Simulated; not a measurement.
# Ba2SiGe (Ge on 50 % of the Si sites, one arrangement): unfolded bands, part 2 of 4

Wanted: the spectral function A(k,E) of Ba2SiGe (Ge on 50 % of the Si sites, one arrangement) along the parent's path. Spin–orbit coupling is left out of the bands unless a step names it.

DFT, PBE, plane-wave PAW, default files, scalar-relativistic.

So far: The structure; Relaxing the atoms.

The structure was built from a prototype and need not be the compound's stable phase.

## Step 3: Effective bands

The supercell folds the bands of 4 small cells together. Projecting each state on the small cell's wave vectors undoes that and gives the initial-state part of what angle-resolved photoemission maps, without matrix elements.

File input.yaml:

```yaml
crystal:
  lattice:
    - [2.52125, 5.96775, 0.0]
    - [0.0, 0.0, 8.43]
    - [7.56375, -5.96775, 4.215]
  atoms:
    - { symbol: Ba, position: [0.7892724052, 0.0922067344, 0.0706883246] }
    - { symbol: Ba, position: [0.7938308642, 0.5885631083, 0.0683278548] }
    - { symbol: Ba, position: [0.2887836536, 0.3412019589, 0.5684262054] }
    - { symbol: Ba, position: [0.2943942393, 0.8396035515, 0.5706255517] }
    - { symbol: Ba, position: [0.7112163464, 0.1587980411, 0.4315737946] }
    - { symbol: Ba, position: [0.7056057607, 0.6603964485, 0.4293744483] }
    - { symbol: Ba, position: [0.2107275948, 0.4077932656, 0.9293116754] }
    - { symbol: Ba, position: [0.2061691358, 0.9114368917, 0.9316721452] }
    - { symbol: Si, position: [0.3381969552, 0.0193504968, 0.2208077559] }
    - { symbol: Ge, position: [0.3472288799, 0.5117525914, 0.217098651] }
    - { symbol: Si, position: [0.8381089259, 0.2690541601, 0.71982675] }
    - { symbol: Ge, position: [0.8474982014, 0.7619411581, 0.7181584615] }
    - { symbol: Si, position: [0.1618910741, 0.2309458399, 0.28017325] }
    - { symbol: Ge, position: [0.1525017986, 0.7380588419, 0.2818415385] }
    - { symbol: Si, position: [0.6618030448, 0.4806495032, 0.7791922441] }
    - { symbol: Ge, position: [0.6527711201, 0.9882474086, 0.782901349] }
kpoints:
  mp_grid: { grid: [6, 4, 4] }
scf:
  occupations: { method: fermi_dirac, width: 0.05 }
  n_extra_bands: 25
hamiltonian:
  xc: pbe
  pseudopotentials: { kind: paw }
output:
  forces: true
  stress: true
  efg: { contact_densities: true }
  dos:
    projected: true
    de: 0.05
    e_range: [-30, 12]
    method: { smearing: { sigma: 0.1, scheme: gaussian } }
  eigenstates:
    kpoints:
      - [0.0, 0.0, 0.0]
      - [0.08333333, 0.0, -0.08333333]
      - [0.16666667, 0.0, -0.16666667]
      - [0.25, 0.0, -0.25]
      - [0.33333333, 0.0, -0.33333333]
      - [0.41666667, 0.0, -0.41666667]
      # [... 34 more points ...]
      - [-0.46577033, 0.0, 0.102689]
      - [0.5, 0.0, 0.0]
    e_range: [-9.0, 4.0]
    unfold: { supercell_matrix: [[0, 1, 0], [0, 0, 2], [2, 1, 1]] }
```

Command:

```sh
dft run input.yaml --threads 8 --pin off --max-ram 12288MiB --backend cpu --events-out ev --progress --plain --runs-dir out
```

Numbers of over 12 decimals in the logs are rounded to 6 here.

What it wrote:

```text
[...]
Ba: output.efg is read without spin–orbit coupling, which moves field gradients at and beside such atoms by some per cent and up to a factor of two; PAW files take it under magnetization.noncollinear and magnetization.spin_orbit
[...]
Crystal: 16 atoms, lattice volume = 507.358 Å³
Basis set: ecut = 420 eV, 9911 PW (Γ), exchange–correlation on 90×120×144 points (8 copies of the dense FFT grid, shifted against one another)
Bands: 101, of which v1, the nominal top of the filled ones, is band 76 counted from 1 (75 counted from 0)
Symmetry: 2 space group operations
[...]
k-points: 52 of 96
[...]
SCF iter   1: F=—  HF=-67327.955912 eV  |F-HF|=—  |Δ(HF+E_count)|=         —  Δρ=1.68e-3  dr2=2.94e-2  ethr=1.77e-3  ⟨swp⟩=10.6  Hψ=27488  notcnv=0  defer=192
[...]
SCF iter   8: F=-67327.951204 eV  HF=-67327.951204 eV  |F-HF|=6.35e-8  |Δ(HF+E_count)|=   8.92e-8  Δρ=2.52e-6  dr2=4.12e-8  ethr=6.58e-11  ⟨swp⟩=12.5  Hψ=28097  notcnv=0
SCF 1 converged in 8 iterations: F = -67327.951204 eV  dr2 = 4.12e-8
[...]
NSCF: frozen V_eff on 42 k-points
SCF converged after 8 iterations
Free energy (F): -67327.951204 eV
[...]
Internal energy: -67327.912193 eV  (E = F + TS)
E sigma→0 (E₀):  -67327.931699 eV
Entropy (-TS):   -0.039011 eV (-2.438 meV/atom)
Fermi energy:    8.780302 eV
[...]
--- Forces (eV/Å), atoms counted from 1 ---
  atom   1  Ba    -0.00512120    -0.01636378     0.01453127
  atom   2  Ba     0.00484465     0.00752784    -0.01121555
  atom   3  Ba     0.00117484    -0.00997350     0.00092447
  atom   4  Ba    -0.00254256     0.00404973     0.00065736
  atom   5  Ba    -0.00117484     0.00997350    -0.00092447
  atom   6  Ba     0.00254256    -0.00404973    -0.00065736
  atom   7  Ba     0.00512120     0.01636378    -0.01453127
  atom   8  Ba    -0.00484465    -0.00752784     0.01121555
  atom   9  Si     0.00032098     0.02110698    -0.00981647
  atom  10  Ge     0.00058359    -0.00646300    -0.00295775
  atom  11  Si    -0.00201226     0.01859301    -0.00818645
  atom  12  Ge    -0.00044501    -0.00394342    -0.00385012
  atom  13  Si     0.00201226    -0.01859301     0.00818645
  atom  14  Ge     0.00044501     0.00394342     0.00385012
  atom  15  Si    -0.00032098    -0.02110698     0.00981647
  atom  16  Ge    -0.00058359     0.00646300     0.00295775
  max |Σ_I F_I| component: 1.08e-19 eV/Å
--- Stress (GPa, compression-positive) ---
        0.753824      -0.000245      -0.001298
       -0.000245       1.073928      -0.008231
       -0.001298      -0.008231       0.720684
  P = ⅓ Tr σ = 0.8495 GPa (8.495 kbar)
--- PAW observables at the nuclei: V_zz in 10²¹ V/m², potentials from the cell's mean, atoms counted from 1 ---
  atom   1  Ba V_zz =    +1.830251   η = 0.7475   by run symmetry: allowed
            electrostatic potential = -9622.916294 V   contact ρ = 2065475.417187 e/Å³
  atom   2  Ba V_zz =    +2.072146   η = 0.3075   by run symmetry: allowed
            electrostatic potential = -9622.853937 V   contact ρ = 2065475.441304 e/Å³
  atom   3  Ba V_zz =    +1.687331   η = 0.4848   by run symmetry: allowed
            electrostatic potential = -9622.875576 V   contact ρ = 2065475.313900 e/Å³
  atom   4  Ba V_zz =    +2.284049   η = 0.4888   by run symmetry: allowed
            electrostatic potential = -9622.893856 V   contact ρ = 2065475.501845 e/Å³
  atom   5  Ba V_zz =    +1.687331   η = 0.4848   by run symmetry: allowed
            electrostatic potential = -9622.875576 V   contact ρ = 2065475.313900 e/Å³
  atom   6  Ba V_zz =    +2.284049   η = 0.4888   by run symmetry: allowed
            electrostatic potential = -9622.893856 V   contact ρ = 2065475.501845 e/Å³
  atom   7  Ba V_zz =    +1.830251   η = 0.7475   by run symmetry: allowed
            electrostatic potential = -9622.916294 V   contact ρ = 2065475.417187 e/Å³
  atom   8  Ba V_zz =    +2.072146   η = 0.3075   by run symmetry: allowed
            electrostatic potential = -9622.853937 V   contact ρ = 2065475.441304 e/Å³
  atom   9  Si V_zz =    +3.258685   η = 0.8959   by run symmetry: allowed
            electrostatic potential = -1361.920552 V   contact ρ = 12813.874812 e/Å³
  atom  10  Ge V_zz =   -10.019264   η = 0.8378   by run symmetry: allowed
            electrostatic potential = -4323.231704 V   contact ρ = 210259.746864 e/Å³
  atom  11  Si V_zz =    +3.200483   η = 0.8991   by run symmetry: allowed
            electrostatic potential = -1361.916492 V   contact ρ = 12813.877493 e/Å³
  atom  12  Ge V_zz =   -10.140196   η = 0.8373   by run symmetry: allowed
            electrostatic potential = -4323.234884 V   contact ρ = 210259.742395 e/Å³
  atom  13  Si V_zz =    +3.200483   η = 0.8991   by run symmetry: allowed
            electrostatic potential = -1361.916492 V   contact ρ = 12813.877493 e/Å³
  atom  14  Ge V_zz =   -10.140196   η = 0.8373   by run symmetry: allowed
            electrostatic potential = -4323.234884 V   contact ρ = 210259.742395 e/Å³
  atom  15  Si V_zz =    +3.258685   η = 0.8959   by run symmetry: allowed
            electrostatic potential = -1361.920552 V   contact ρ = 12813.874812 e/Å³
  atom  16  Ge V_zz =   -10.019264   η = 0.8378   by run symmetry: allowed
            electrostatic potential = -4323.231704 V   contact ρ = 210259.746864 e/Å³
--- Band table (eV; the first three rows and the last of 52) ---
  k-point 0: bands = [... 72 lower, 7.6022, 7.6160, 7.8687, 8.1562, 9.0815, 9.0945, 9.0999, 9.1018, ... 21 higher]
  k-point 1: bands = [... 72 lower, 7.7716, 7.8460, 8.0465, 8.2526, 9.0181, 9.0333, 9.2921, 9.3397, ... 21 higher]
  k-point 2: bands = [... 72 lower, 8.1605, 8.1625, 8.1781, 8.1909, 9.0022, 9.0297, 9.0425, 9.0740, ... 21 higher]
  k-point 51: bands = [... 72 lower, 8.2049, 8.3076, 8.4843, 8.5627, 9.0849, 9.1300, 9.1915, 9.2310, ... 21 higher]
```

Elapsed: 42 s, on 8 threads of AMD EPYC 7B13 (Zen 3), shared host; peak memory 3.8 GiB.

In the SCF lines HF is the Harris–Foulkes energy and dr2 the Hartree energy of the density residual, in eV; the loop may stop once dr2 is under the threshold and the program's other checks hold. Hψ counts applications of the Hamiltonian.

Numbers from this step:

- pressure: 0.8495 GPa
- zero of energy: Fermi level
- share of occupied states in no projected shell: 0.0243 of the occupied states in the window
- DOS at the Fermi level: 4.630 states/eV/cell

A(k,E), total over k along the path and E. Zero: Fermi level.

Values in eV⁻¹, 12 rows by 16 columns, each cell a mean:
```
3.26 3.14 2.77 2.39 1.94 1.92 2.63 2.70 2.09 1.48 1.76 1.43 1.65 1.54 0.49 0.82
1.73 2.02 2.13 1.47 1.93 3.03 2.72 2.08 2.05 0.98 0.15 0.50 0.41 0.57 1.51 2.35
1.42 1.09 0.67 0.71 1.75 1.16 0.75 1.19 1.64 1.12 0.87 1.16 1.74 1.80 2.21 2.50
0.85 1.24 1.79 2.11 0.36 0.71 1.65 0.90 1.06 1.21 1.12 0.89 0.46 0.52 0.48 0.25
1.97 1.95 1.81 1.33 1.82 1.38 1.02 1.77 1.17 1.65 1.55 1.84 1.74 1.54 1.57 1.80
1.08 1.05 1.17 1.66 1.68 1.04 1.02 1.24 1.39 1.04 2.15 1.85 1.78 1.74 1.56 1.63
0.07 0.06 0.07 0.08 0.24 0.86 0.61 0.08 0.38 0.82 0.16 0.10 0.10 0.17 0.37 0.35
0.05 0.05 0.05 0.08 0.25 0.33 0.10 0.06 0.06 0.05 0.04 0.04 0.04 0.04 0.05 0.05
0.82 0.82 0.83 0.83 0.69 0.62 0.82 0.82 0.74 0.25 0.07 0.06 0.06 0.07 0.07 0.08
0.07 0.08 0.07 0.04 0.03 0.03 0.04 0.06 0.17 0.53 0.06 0.05 0.04 0.05 0.06 0.06
0.07 0.08 0.08 0.07 0.08 0.08 0.07 0.07 0.06 0.23 1.32 1.33 1.11 1.31 1.54 1.61
0.03 0.03 0.02 0.03 0.09 0.09 0.03 0.04 0.07 0.60 0.46 0.47 0.68 0.49 0.26 0.17
```
Columns: k along the path (Å⁻¹) from 0 to 3.76 (not evenly spaced); rows upwards: E (eV) from -8.7 to 3.25.

Peaks of A(k,E) at the labelled points: for each region the eleven nearest the zero at most, each over 6 % of that point's highest, and the highest may be left out; weight and spread sum the levels within three half widths or 0.3 eV, so near peaks share levels. Peaks of the spectral function, the first 40 of 61 rows:

```
  point  weight on  E (eV)  A (1/eV)  weight near the peak  rms spread of levels (eV)
      Γ      total   -5.36     3.012                 0.943                          0
      Γ      total   -1.84     3.873                  1.94                      0.125
      Γ      total   -1.58      6.12                 2.932                      0.135
      Γ      total   -0.62     3.228                 0.974                      0.007
      Γ      total    1.16     3.861                 1.983                       0.11
      Γ      total    1.36     3.996                 1.983                       0.11
      Γ      total    1.74     3.488                 0.953                          0
      Γ      total    2.38     3.495                 1.062                      0.054
      Y      total   -5.42     2.978                 0.939                          0
      Y      total   -1.72     6.347                 1.953                      0.002
      Y      total    -1.2      3.49                 1.056                      0.062
      Y      total   -0.48     3.392                  0.94                          0
      Y      total   -0.14     3.496                 0.994                          0
      Y      total     1.6      6.43                 1.972                      0.013
      Y      total    1.98     3.694                 1.028                      0.021
      Y      total    2.66     3.631                 0.985                      0.005
      Y      total    3.04     4.432                 1.957                      0.082
      Y      total    3.18     4.446                 1.957                      0.082
    C_0      total   -4.82     3.054                 0.953                          0
    C_0      total   -2.62     3.314                 1.005                      0.011
    C_0      total   -2.04     3.115                 1.001                      0.045
    C_0      total   -1.02     4.328                 2.004                      0.083
    C_0      total     0.7     3.305                 1.974                      0.148
    C_0      total    0.92     3.664                 1.812                       0.12
    C_0      total    1.68      3.69                 1.989                      0.139
    C_0      total    1.96     3.642                 1.989                      0.139
    C_0      total    2.72     5.966                 2.006                      0.038
SIGMA_0      total   -4.82     3.054                 0.953                          0
SIGMA_0      total   -2.62     3.314                 1.005                      0.011
SIGMA_0      total   -2.04     3.115                 1.001                      0.045
SIGMA_0      total   -1.02     4.328                 2.004                      0.083
SIGMA_0      total     0.7     3.305                 1.974                      0.148
SIGMA_0      total    0.92     3.664                 1.812                       0.12
SIGMA_0      total    1.68      3.69                 1.989                      0.139
SIGMA_0      total    1.96     3.642                 1.989                      0.139
SIGMA_0      total    2.72     5.966                 2.006                      0.038
      Z      total   -7.62     4.132                 1.922                      0.072
      Z      total   -7.52     4.173                 1.922                      0.072
      Z      total   -2.24     6.408                 1.967                      0.008
      Z      total   -1.62      6.46                 2.002                      0.019
```

The DOS has structure finer than the step of the table below, so its rows give means over 1 eV, whole bins alone (the curve runs from -29.9 to 2.98 eV). Peaks (eV: height): total -28.0: 73.3, -23.9: 154, -13.2: 71.3; Ge 4p -2.2: 5.51, -1.8: 5.21, -1.2: 6.61, -0.5: 4.64; Si 3p -2.2: 6.93, -1.1: 6.77, 0.7: 1.86, 2.8: 1.62; Ba 5d* 0.8: 9.35, 2.8: 15.6; Ge 4s -8.9: 4.99, -8.2: 2.96, -7.6: 2.28, -6.3: 2.28.

* holds the states left over by the projection beside any projected weight of its own. Table of DOS by E, zero at the Fermi level; means over each step; 7 of 11 lines; values in states/eV/cell:

```
E (eV)   total    Ge 4p    Si 3p  Ba 5d*    Ge 4s    Si 3s    Ba 6s
   -29       0        0        0       0        0        0        0
   -28    16.0    0.214    0.182       0  0.00427  0.00505    0.318
   -27       0        0        0       0        0        0        0
   -26       0        0        0       0        0        0        0
   -25       0        0        0       0        0        0        0
   -24    40.0  0.00299  0.00388       0  0.00122  0.00164  0.00418
   -23       0        0        0       0        0        0        0
   -22       0        0        0       0        0        0        0
   -21       0        0        0       0        0        0        0
   -20       0        0        0       0        0        0        0
   -19       0        0        0       0        0        0        0
   -18       0        0        0       0        0        0        0
   -17       0        0        0       0        0        0        0
   -16       0        0        0       0        0        0        0
   -15       0        0        0       0        0        0        0
   -14    16.6    0.290    0.261       0    0.174    0.146    0.271
   -13    31.4    0.246    0.239       0   0.0409   0.0382    0.155
   -12       0        0        0       0        0        0        0
   -11       0        0        0       0        0        0        0
   -10  0.0885  0.00224  0.00262  2.8e-4   0.0379   0.0196   0.0221
    -9    4.72    0.201    0.232  0.0204     2.25     1.16    0.478
    -8    3.67    0.299    0.334  0.0308     1.32     1.34    0.165
    -7    2.54    0.221    0.333  0.0311     1.05    0.785   0.0524
    -6    1.38    0.120    0.182  0.0241    0.596    0.394   0.0389
    -5    3.60    0.499    0.386  0.0678    0.599     1.71    0.246
    -4  0.0162  0.00636  0.00617  3.4e-4   2.5e-5   3.8e-5  0.00316
    -3    5.26     1.91     2.09   0.159   0.0844   0.0895    0.810
    -2    11.4     4.53     4.72   0.700    0.168    0.191    0.831
    -1    12.4     4.84     4.34    1.73    0.135    0.174    0.897
     0    7.77     1.51     1.46    3.54    0.156    0.150    0.866
     1    12.7     1.49     1.43    7.68    0.279    0.306     1.46
     2    11.3     1.03    0.977    7.46    0.290    0.246     1.24
```

This run's widths, added to any smearing of the DOS itself: Gaussian 0.6 eV, Lorentzian 0.05 eV plus 0.05 an eV of depth. The intensity by binding energy, zero at the Fermi level; values in % of the maximum within 13 eV:

```
binding energy (eV)  21.2 eV  40.8 eV  1486.7 eV  2984.3 eV  5950 eV
                 -1    0.986    0.345      0.376      0.279    0.243
                  0     34.6     5.82       3.37       2.21     1.52
                  1     99.6     17.8       12.0       7.95     5.52
                  2     68.7     13.9       10.0       6.74     4.85
                  3     25.0     5.76       4.53       3.19     2.51
                  4     2.18     1.02       1.12      0.889    0.801
                  5     8.50     5.09       5.64       4.59     4.12
                  6     4.03     3.08       4.04       3.51     3.38
                  7     5.03     4.31       5.96       5.29     5.19
                  8     5.46     5.25       7.11       6.29     6.12
                  9     4.64     5.99       9.26       8.54     8.63
                 10    0.830     3.23       4.00       3.73     3.71
                 11    0.258     5.20       5.58       5.35     5.31
                 12        -     16.2       16.6       16.3     16.3
                 13        -      107        107        107      107
                 14        -     72.0       72.3       72.1     72.0
                 15        -     11.8       12.3       11.9     11.8
                 16        -     4.34       5.07       4.51     4.37
                 17        -     2.42       3.37       2.63     2.44
                 18        -     1.71       2.98       1.97     1.70
                 19        -     1.47       3.26       1.81     1.41
                 20        -     1.57       4.29       2.01     1.37
                 21        -     2.13       6.82       2.77     1.60
                 22        -     3.99       14.0       5.09     2.40
                 23        -     12.4       45.2       15.0     5.73
                 24        -     33.0        122       39.4     13.8
                 25        -     11.7       43.7       15.5     7.12
                 26        -     3.97       17.0       8.80     7.33
                 27        -     2.80       18.5       15.9     18.4
                 28        -     3.75       35.4       36.7     45.6
                 29        -     1.89       16.3       16.4     20.2
```

(Part 2 of 4 ends here.)

[Logs are printed without paths, hosts, clocks, repeated set-up lines and the standing remarks that a program may print on its own settings, such as how far it seeks lower states.]

[Hosts, paths, dates, database ids (printed as entryN), source tags and the programs' standing remarks are cut or masked in the printed files.]

[Maps of the electrostatic potential energy from the program leave out the sawtooth potential of an applied field or a dipole correction, so their vacuum need not be flat; work functions include it.]
